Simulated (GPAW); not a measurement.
## Work function of CrGe2As4 monolayer at several levels

Aim: the work function of both faces of CrGe2As4 monolayer, and its spread over functionals and bases.

Calculated with GPAW 26.7.0; GPAW, PAW setups; layer in a repeated cell with vacuum, relaxation of atoms and in-plane cell, in the first sound run; inputs show where later runs differ.

### Step 1. Starting point

The cell holds 7 atoms: 4 As, 2 Ge and 1 Cr. Cell: a = 3.730 Å, b = 3.730 Å, c = 26.578 Å, α = 90.0°, β = 90.0°, γ = 120.0°. Vacuum lies along c.

### Step 2. Relaxation

The atoms are relaxed first, since the surface dipole, and with it the work function, follows the positions of the outer layers.

run.py

```python
import json
import numpy as np
from ase import Atoms
from ase.filters import FrechetCellFilter
from ase.optimize import BFGS
from gpaw import GPAW, PW

slab = Atoms(
    ['As', 'Ge', 'As', 'Cr', 'As', 'Ge', 'As'],
    positions=[
        [0.00000, 0.00000, 9.00000],
        [-0.00000, 2.15352, 9.86300],
        [-0.00000, 2.15352, 12.18300],
        [0.00000, 0.00000, 13.28917],
        [-0.00000, 2.15352, 14.39533],
        [-0.00000, 2.15352, 16.71533],
        [0.00000, 0.00000, 17.57833]],
    cell=[[3.73, 0.0, 0.0], [-1.865, 3.23027, 0.0], [0.0, 0.0, 26.5783]],
    pbc=[True, True, True])

slab.calc = GPAW(mode=PW(600), xc='PBE', kpts={'size': (9, 9, 1), 'gamma': True},
                 occupations={'name': 'fermi-dirac', 'width': 0.05}, nbands='200%',
                 convergence={'density': 1e-05}, maxiter=200,
                 symmetry={'tolerance': 1e-3}, txt='slab.txt')
result = {}
# The in-plane cell is free; stress needs a cell that repeats along all three vectors
path = []
opt = BFGS(FrechetCellFilter(slab, mask=[1, 1, 0, 0, 0, 1]), maxstep=0.2)
opt.attach(lambda: path.append((slab.get_potential_energy(), slab.positions.tolist(), slab.get_forces().tolist())))
result['relaxed'] = bool(opt.run(fmax=0.02, steps=45))
result['path'] = path
result['cell'] = slab.cell.tolist()
print('in-plane lattice', slab.cell.cellpar().round(4)[[0, 1, 5]])
energy = slab.get_potential_energy()
fermi = slab.calc.get_fermi_level()
v = slab.calc.get_electrostatic_potential().mean((0, 1)) - fermi
n = slab.calc.get_pseudo_density().mean((0, 1))
L = slab.cell[2, 2]
z = np.arange(len(v)) * L / len(v)
low, high = slab.positions[:, 2].min(), slab.positions[:, 2].max()
below, above = np.interp([low - 6.8, high + 6.8], z, v)
slopes = [np.interp(x, z, np.gradient(v, z)) for x in (low - 6.8, high + 6.8)]
eps = np.array([[slab.calc.get_eigenvalues(k, s) for k in range(len(slab.calc.get_ibz_k_points()))]
                for s in range(slab.calc.get_number_of_spins())]) - fermi
top, bottom = eps[eps < 0].max(), eps[eps > 0].min()
dipole = slab.get_dipole_moment()[2]
print(f'energy {energy:.4f} eV, Fermi level {fermi:.4f} eV, dipole {dipole:.5f} e A')
print(f'potential 6.8 A off the faces, from the Fermi level: lower {below:.4f} eV, upper {above:.4f} eV')
print(f'slope of the potential there: lower {slopes[0]:.5f}, upper {slopes[1]:.5f} eV/A')
print(f'nearest levels on the mesh: {top:.4f} and {bottom:.4f} eV')
print('magnetic moment', round(slab.get_magnetic_moment(), 3))
result.update(energy=energy, fermi=fermi, dipole=dipole, below=below, above=above, slopes=slopes, edges=[top, bottom],
              z=z.tolist(), v=v.tolist(), n=n.tolist(), positions=slab.positions.tolist(),
              forces=slab.get_forces(apply_constraint=False).tolist(), moments=slab.get_magnetic_moments().tolist())
json.dump(result, open('result.json', 'w'))
```

On the command line:

```sh
OMP_NUM_THREADS=1 OPENBLAS_NUM_THREADS=1 python run.py
```

The program printed:

```text
Step          Energy          fmax
BFGS:    0      -34.282929        3.760482
BFGS:    1      -34.797537        2.562427
BFGS:    2      -35.256951        1.847259
BFGS:    3      -35.696263        2.440303
BFGS:    4      -36.205863        2.287878
BFGS:    5      -36.476990        1.519147
BFGS:    6      -36.627932        0.734347
BFGS:    7      -36.685180        0.618540
BFGS:    8      -36.705607        0.528961
BFGS:    9      -36.729933        0.453944
BFGS:   10      -36.768057        0.606810
BFGS:   11      -36.805394        0.507403
BFGS:   12      -36.824423        0.193019
BFGS:   13      -36.827527        0.066230
BFGS:   14      -36.827866        0.052984
BFGS:   15      -36.827997        0.030995
BFGS:   16      -36.828049        0.007814
in-plane lattice [  3.6472   3.6472 120.    ]
energy -36.8229 eV, Fermi level 0.4523 eV, dipole 0.00238 e A
potential 6.8 A off the faces, from the Fermi level: lower 4.8300 eV, upper 4.8288 eV
slope of the potential there: lower 0.00029, upper 0.00053 eV/A
nearest levels on the mesh: -0.0763 and 0.0602 eV
magnetic moment 0.0
```

Elapsed: 28 min, on 1 thread of Intel Xeon Platinum 8375C at 2.90GHz (Ice Lake), shared host; peak memory 0.55 GiB.

This run has no spin polarisation, although Cr can carry a moment.

Numbers from this step:

```
dipole along the normal                    : 0.002379 e·Å
levels nearest the Fermi level on the mesh : -0.07626, 0.06015 eV from the Fermi level
```

The electrostatic potential energy of an electron (without an applied field's), less the Fermi level, planar mean by z:

| z (Å) | electrostatic potential energy of an electron (without an applied field's), less the Fermi level, planar mean (eV) |
| --- | --- |
| 0.0 | 4.83 |
| 0.5 | 4.83 |
| 1.0 | 4.83 |
| 1.5 | 4.83 |
| 2.0 | 4.83 |
| 2.5 | 4.83 |
| 3.0 | 4.83 |
| 3.5 | 4.83 |
| 4.0 | 4.83 |
| 4.5 | 4.83 |
| 5.0 | 4.83 |
| 5.5 | 4.81 |
| 6.0 | 4.75 |
| 6.5 | 4.50 |
| 7.0 | 3.51 |
| 7.5 | -0.332 |
| 8.0 | -10.6 |
| 8.5 | -12.1 |
| 9.0 | -9.32 |
| 9.5 | -13.2 |
| 10.0 | -3.64 |
| 10.5 | 1.67 |
| 11.0 | 1.11 |
| 11.5 | -6.18 |
| 12.0 | -12.6 |
| 12.5 | -5.74 |
| 13.0 | -8.42 |
| 13.5 | -9.40 |
| 14.0 | -5.33 |
| 14.5 | -11.9 |
| 15.0 | -7.93 |
| 15.5 | 0.483 |
| 16.0 | 1.93 |
| 16.5 | -2.35 |
| 17.0 | -12.3 |
| 17.5 | -10.2 |
| 18.0 | -11.0 |
| 18.5 | -12.2 |
| 19.0 | -1.50 |
| 19.5 | 3.19 |
| 20.0 | 4.42 |
| 20.5 | 4.72 |
| 21.0 | 4.80 |
| 21.5 | 4.82 |
| 22.0 | 4.83 |
| 22.5 | 4.83 |
| 23.0 | 4.83 |
| 23.5 | 4.83 |
| 24.0 | 4.83 |
| 24.5 | 4.83 |
| 25.0 | 4.83 |
| 25.5 | 4.83 |
| 26.0 | 4.83 |

The pseudo valence density, planar mean oscillates, so the rows of the table below give means over windows of 1 Å about each position, cut where the curve ends. Its maxima inside the range that stand out by 2 % of the span (Å: e/Å³): 7.8: 0.256, 8.8: 0.421, 10.0: 0.221, 11.5: 0.246, 13.3: 0.451, 15.1: 0.246, 16.6: 0.221, 17.8: 0.421, 18.8: 0.256. Its minima: 8.1: 0.177, 9.5: 0.0545, 10.6: 0.114, 12.0: 0.176, 14.6: 0.176, 15.9: 0.114, 17.1: 0.0545, 18.4: 0.177.

Table of pseudo valence density, planar mean by z; means over each step:

| z (Å) | pseudo valence density, planar mean (e/Å³) |
| --- | --- |
| 4 | 1.9e-5 |
| 5 | 3.0e-4 |
| 6 | 0.00485 |
| 7 | 0.0712 |
| 8 | 0.222 |
| 9 | 0.298 |
| 10 | 0.161 |
| 11 | 0.163 |
| 12 | 0.250 |
| 13 | 0.396 |
| 14 | 0.346 |
| 15 | 0.207 |
| 16 | 0.138 |
| 17 | 0.175 |
| 18 | 0.313 |
| 19 | 0.180 |
| 20 | 0.0244 |
| 21 | 0.00150 |
| 22 | 9.3e-5 |
| 23 | 6.0e-6 |

The relaxation lowered the energy of the cell by 2.56 eV (energies extrapolated to zero smearing; the optimiser's log prints free energies). The largest force left on a free atom is 0.0078 eV/Å.

### Step 3. The slab's potential

With the geometry fixed, the planar mean of the potential gives the vacuum level on each side.

This step: GPAW, PAW setups; slab in vacuum (GPAW 26.7.0).

The cell differs from the one that the last finished run ended in (c 26.578 → 28.103 Å).

run.py, as its differences from that of step 2:

```diff
@@ -3,4 +3,2 @@
 from ase import Atoms
-from ase.filters import FrechetCellFilter
-from ase.optimize import BFGS
 from gpaw import GPAW, PW
@@ -10,25 +8,18 @@
     positions=[
-        [0.00000, 0.00000, 9.00000],
-        [-0.00000, 2.15352, 9.86300],
-        [-0.00000, 2.15352, 12.18300],
-        [0.00000, 0.00000, 13.28917],
-        [-0.00000, 2.15352, 14.39533],
-        [-0.00000, 2.15352, 16.71533],
-        [0.00000, 0.00000, 17.57833]],
-    cell=[[3.73, 0.0, 0.0], [-1.865, 3.23027, 0.0], [0.0, 0.0, 26.5783]],
-    pbc=[True, True, True])
+        [-0.00000, 0.00000, 9.00000],
+        [-0.00000, 2.10572, 10.20479],
+        [0.00000, 2.10572, 12.67782],
+        [-0.00000, -0.00000, 14.05153],
+        [0.00000, 2.10572, 15.42523],
+        [0.00000, 2.10572, 17.89826],
+        [-0.00000, 0.00000, 19.10305]],
+    cell=[[3.6472, -0.0, 0.0], [-1.8236, 3.15857, 0.0], [0.0, 0.0, 28.1031]],
+    pbc=[True, True, False])
 
-slab.calc = GPAW(mode=PW(600), xc='PBE', kpts={'size': (9, 9, 1), 'gamma': True},
+slab.calc = GPAW(mode=PW(400), xc='PBE', kpts={'size': (9, 9, 1), 'gamma': True},
                  occupations={'name': 'fermi-dirac', 'width': 0.05}, nbands='200%',
                  convergence={'density': 1e-05}, maxiter=200,
+                 poissonsolver={'dipolelayer': 'xy'},
                  symmetry={'tolerance': 1e-3}, txt='slab.txt')
 result = {}
-# The in-plane cell is free; stress needs a cell that repeats along all three vectors
-path = []
-opt = BFGS(FrechetCellFilter(slab, mask=[1, 1, 0, 0, 0, 1]), maxstep=0.2)
-opt.attach(lambda: path.append((slab.get_potential_energy(), slab.positions.tolist(), slab.get_forces().tolist())))
-result['relaxed'] = bool(opt.run(fmax=0.02, steps=45))
-result['path'] = path
-result['cell'] = slab.cell.tolist()
-print('in-plane lattice', slab.cell.cellpar().round(4)[[0, 1, 5]])
 energy = slab.get_potential_energy()
```

The program printed:

```text
energy -36.7822 eV, Fermi level 0.1666 eV, dipole 0.00067 e A
potential 6.8 A off the faces, from the Fermi level: lower 4.8204 eV, upper 4.8375 eV
slope of the potential there: lower -0.00018, upper 0.00018 eV/A
nearest levels on the mesh: -0.0758 and 0.0603 eV
magnetic moment 0.0
```

It took 50 s on 1 thread; peak memory 0.26 GiB.

This step gave:

| Quantity | Value |
| --- | --- |
| dipole along the normal | 6.70e-4 e·Å |
| levels nearest the Fermi level on the mesh | -0.07582, 0.06026 eV from the Fermi level |
| upper work function | 4.837 eV |
| lower work function | 4.820 eV |

The electrostatic potential energy of an electron (without an applied field's), less the Fermi level, planar mean oscillates, so the rows of the table below give means over windows of 1.87 Å about each position, cut where the curve ends. Its maxima inside the range that stand out by 2 % of the span (Å: eV): 9.6: -8.67, 11.4: 2.10, 13.4: -5.25, 14.7: -5.25, 16.7: 2.11, 18.5: -8.66. Its minima: 9.1: -14.1, 10.2: -13.6, 12.7: -13.0, 14.1: -10.8, 15.4: -13.0, 17.9: -13.6, 19.0: -14.1.

The electrostatic potential energy of an electron (without an applied field's), less the Fermi level, planar mean by z; means over each step:

z (Å), electrostatic potential energy of an electron (without an applied field's), less the Fermi level, planar mean (eV) and a bar from the least value:
```
     0.94        4.8 ##############################
     2.81        4.8 ##############################
     4.68        4.8 ##############################
     6.54        4.7 ##############################
     8.42       -4.3 ########
    10.29       -7.7 
    12.16       -4.7 #######
    14.03       -7.4 #
    15.90       -4.9 #######
    17.77       -7.4 #
    19.64       -4.7 #######
    21.50        4.7 ##############################
    23.38        4.8 ##############################
    25.25        4.8 ##############################
    27.11        4.8 ##############################
```

The pseudo valence density, planar mean oscillates, so the rows of the table below give means over windows of 1 Å about each position, cut where the curve ends. Its maxima inside the range that stand out by 2 % of the span (Å: e/Å³): 8.5: 0.254, 9.6: 0.422, 10.6: 0.224, 12.3: 0.246, 13.9: 0.440, 15.8: 0.246, 17.5: 0.224, 18.5: 0.422, 19.6: 0.254. Its minima: 9.0: 0.172, 10.2: 0.0583, 11.4: 0.115, 12.7: 0.171, 15.4: 0.171, 16.7: 0.115, 17.9: 0.0583, 19.2: 0.172.

Pseudo valence density, planar mean against z; means over each step:

z (Å), pseudo valence density, planar mean (e/Å³) and a bar:
```
        5      0.000 
        6      0.001 
        7      0.009 #
        8      0.118 #########
        9      0.257 ###################
       10      0.241 ##################
       11      0.159 ############
       12      0.187 ##############
       13      0.283 #####################
       14      0.401 ##############################
       15      0.302 #######################
       16      0.194 ##############
       17      0.153 ###########
       18      0.219 ################
       19      0.274 ####################
       20      0.139 ##########
       21      0.013 #
       22      0.001 
       23      0.000 
       24      0.000
```

The potential is flat to 1.8e-4 eV/Å where it is read, so the vacuum is wide enough.

### Step 4. OptPBE vdW: xc = "optPBE-vdW"

The same geometry under optPBE-vdW, to see how far the functional moves the levels against the vacuum (the van der Waals functionals take revPBE setups).

run.py, as its differences from that of step 3:

```diff
@@ -18,3 +18,3 @@
 
-slab.calc = GPAW(mode=PW(400), xc='PBE', kpts={'size': (9, 9, 1), 'gamma': True},
+slab.calc = GPAW(mode=PW(400), xc='optPBE-vdW', kpts={'size': (9, 9, 1), 'gamma': True},
                  occupations={'name': 'fermi-dirac', 'width': 0.05}, nbands='200%',
```

The program printed:

```text
energy -114.2501 eV, Fermi level 0.0406 eV, dipole 0.00067 e A
potential 6.8 A off the faces, from the Fermi level: lower 5.0348 eV, upper 5.0519 eV
slope of the potential there: lower -0.00018, upper 0.00018 eV/A
nearest levels on the mesh: -0.0806 and 0.0611 eV
magnetic moment 0.0
```

It took 63 s on 1 thread; peak memory 0.48 GiB.

Numbers from this step:

- dipole along the normal: 6.66e-4 e·Å
- levels nearest the Fermi level on the mesh: -0.08056, 0.06105 eV from the Fermi level
- upper work function: 5.052 eV
- lower work function: 5.035 eV

The electrostatic potential energy of an electron (without an applied field's), less the Fermi level, planar mean oscillates, so the rows of the table below give means over windows of 1.87 Å about each position, cut where the curve ends. Its maxima inside the range that stand out by 2 % of the span (Å: eV): 9.6: -8.65, 11.4: 2.09, 13.4: -5.24, 14.7: -5.23, 16.7: 2.10, 18.5: -8.63. Its minima: 9.1: -14.1, 10.2: -13.6, 12.7: -13.0, 14.1: -10.8, 15.4: -12.9, 17.9: -13.6, 19.0: -14.0.

The electrostatic potential energy of an electron (without an applied field's), less the Fermi level, planar mean by z; means over each step:

| z (Å) | electrostatic potential energy of an electron (without an applied field's), less the Fermi level, planar mean (eV) |
| --- | --- |
| 0.94 | 5.04 |
| 2.81 | 5.03 |
| 4.68 | 5.03 |
| 6.54 | 4.90 |
| 8.42 | -4.19 |
| 10.29 | -7.72 |
| 12.16 | -4.66 |
| 14.03 | -7.38 |
| 15.90 | -4.91 |
| 17.77 | -7.37 |
| 19.64 | -4.59 |
| 21.50 | 4.90 |
| 23.38 | 5.05 |
| 25.25 | 5.05 |
| 27.11 | 5.05 |

The pseudo valence density, planar mean oscillates, so the rows of the table below give means over windows of 1 Å about each position, cut where the curve ends. Its maxima inside the range that stand out by 2 % of the span (Å: e/Å³): 8.5: 0.254, 9.6: 0.422, 10.6: 0.224, 12.3: 0.246, 13.9: 0.441, 15.8: 0.246, 17.5: 0.224, 18.5: 0.422, 19.6: 0.254. Its minima: 9.0: 0.171, 10.2: 0.0590, 11.4: 0.114, 12.7: 0.171, 15.4: 0.171, 16.7: 0.114, 17.9: 0.0590, 19.2: 0.171.

Pseudo valence density, planar mean against z; means over each step:

| z (Å) | pseudo valence density, planar mean (e/Å³) |
| --- | --- |
| 4 | 3.5e-6 |
| 5 | 5.1e-5 |
| 6 | 7.1e-4 |
| 7 | 0.00984 |
| 8 | 0.118 |
| 9 | 0.257 |
| 10 | 0.242 |
| 11 | 0.159 |
| 12 | 0.187 |
| 13 | 0.283 |
| 14 | 0.402 |
| 15 | 0.302 |
| 16 | 0.194 |
| 17 | 0.153 |
| 18 | 0.219 |
| 19 | 0.273 |
| 20 | 0.139 |
| 21 | 0.0135 |
| 22 | 9.3e-4 |
| 23 | 6.6e-5 |
| 24 | 4.5e-6 |

Force by atom:

| atom | x (eV/Å) | y (eV/Å) | z (eV/Å) | size |
| --- | --- | --- | --- | --- |
| As1 | 0.000 | 0.000 | -0.196 | 0.196 |
| Ge2 | 0.000 | 0.000 | 0.063 | 0.063 |
| As3 | 0.000 | 0.000 | -0.185 | 0.185 |
| Cr4 | 0.000 | 0.000 | 0.000 | 0.000 |
| As5 | 0.000 | 0.000 | 0.185 | 0.185 |
| Ge6 | 0.000 | 0.000 | -0.063 | 0.063 |
| As7 | 0.000 | 0.000 | 0.196 | 0.196 |

The upper face's work function is 5.052 eV, against 4.837 eV in the first plane-wave PBE run at this geometry.

### Step 5. Self-consistent run: xc = "LDA"

The same geometry under LDA, to see how far the functional moves the levels against the vacuum.

run.py, as its differences from that of step 4:

```diff
@@ -18,3 +18,3 @@
 
-slab.calc = GPAW(mode=PW(400), xc='optPBE-vdW', kpts={'size': (9, 9, 1), 'gamma': True},
+slab.calc = GPAW(mode=PW(400), xc='LDA', kpts={'size': (9, 9, 1), 'gamma': True},
                  occupations={'name': 'fermi-dirac', 'width': 0.05}, nbands='200%',
```

The program printed:

```text
energy -41.7695 eV, Fermi level -0.1191 eV, dipole 0.00068 e A
potential 6.8 A off the faces, from the Fermi level: lower 5.0718 eV, upper 5.0889 eV
slope of the potential there: lower -0.00018, upper 0.00018 eV/A
nearest levels on the mesh: -0.0745 and 0.0530 eV
magnetic moment 0.0
```

The job ended after 61 s (1 thread; peak memory 0.26 GiB).

Numbers from this step:

- dipole along the normal: 6.83e-4 e·Å
- levels nearest the Fermi level on the mesh: -0.07447, 0.05303 eV from the Fermi level
- upper work function: 5.089 eV
- lower work function: 5.072 eV

The upper face's work function is 5.089 eV, against 4.837 eV in the first plane-wave PBE run at this geometry.

### Step 6. Self-consistent run: xc = "revPBE"

The same geometry under revPBE, to see how far the functional moves the levels against the vacuum.

run.py, as its differences from that of step 5:

```diff
@@ -18,3 +18,3 @@
 
-slab.calc = GPAW(mode=PW(400), xc='LDA', kpts={'size': (9, 9, 1), 'gamma': True},
+slab.calc = GPAW(mode=PW(400), xc='revPBE', kpts={'size': (9, 9, 1), 'gamma': True},
                  occupations={'name': 'fermi-dirac', 'width': 0.05}, nbands='200%',
```

The program printed:

```text
energy -34.6374 eV, Fermi level 0.2571 eV, dipole 0.00067 e A
potential 6.8 A off the faces, from the Fermi level: lower 4.7240 eV, upper 4.7411 eV
slope of the potential there: lower -0.00018, upper 0.00018 eV/A
nearest levels on the mesh: -0.0752 and 0.0631 eV
magnetic moment 0.0
```

Run time: 48 s. Hardware: 1 thread; peak memory 0.26 GiB.

Numbers from this step:

```
dipole along the normal                    : 6.66e-4 e·Å
levels nearest the Fermi level on the mesh : -0.07521, 0.06307 eV from the Fermi level
upper work function                        : 4.741 eV
lower work function                        : 4.724 eV
```

The electrostatic potential energy of an electron (without an applied field's), less the Fermi level, planar mean oscillates, so the rows of the table below give means over windows of 1.87 Å about each position, cut where the curve ends. Its maxima inside the range that stand out by 2 % of the span (Å: eV): 9.6: -8.76, 11.4: 2.01, 13.4: -5.33, 14.7: -5.33, 16.7: 2.01, 18.5: -8.75. Its minima: 9.1: -14.2, 10.2: -13.7, 12.7: -13.1, 14.1: -10.9, 15.4: -13.1, 17.9: -13.7, 19.0: -14.1.

Table of electrostatic potential energy of an electron (without an applied field's), less the Fermi level, planar mean by z; means over each step:

z (Å), electrostatic potential energy of an electron (without an applied field's), less the Fermi level, planar mean (eV) and a bar from the least value:
```
     0.94        4.7 ##############################
     2.81        4.7 ##############################
     4.68        4.7 ##############################
     6.54        4.6 ##############################
     8.42       -4.3 ########
    10.29       -7.8 
    12.16       -4.8 #######
    14.03       -7.5 #
    15.90       -5.0 #######
    17.77       -7.5 #
    19.64       -4.7 #######
    21.50        4.6 ##############################
    23.38        4.7 ##############################
    25.25        4.7 ##############################
    27.11        4.7 ##############################
```

The upper face's work function is 4.741 eV, against 4.837 eV in the first plane-wave PBE run at this geometry.

(Continued in part 2 of 2.)

[Logs are printed without paths, hosts, clocks, repeated set-up lines and the standing remarks that a program may print on its own settings, such as how far it seeks lower states.]

[Hosts, paths, dates, database ids (printed as entryN), source tags and the programs' standing remarks are cut or masked in the printed files.]
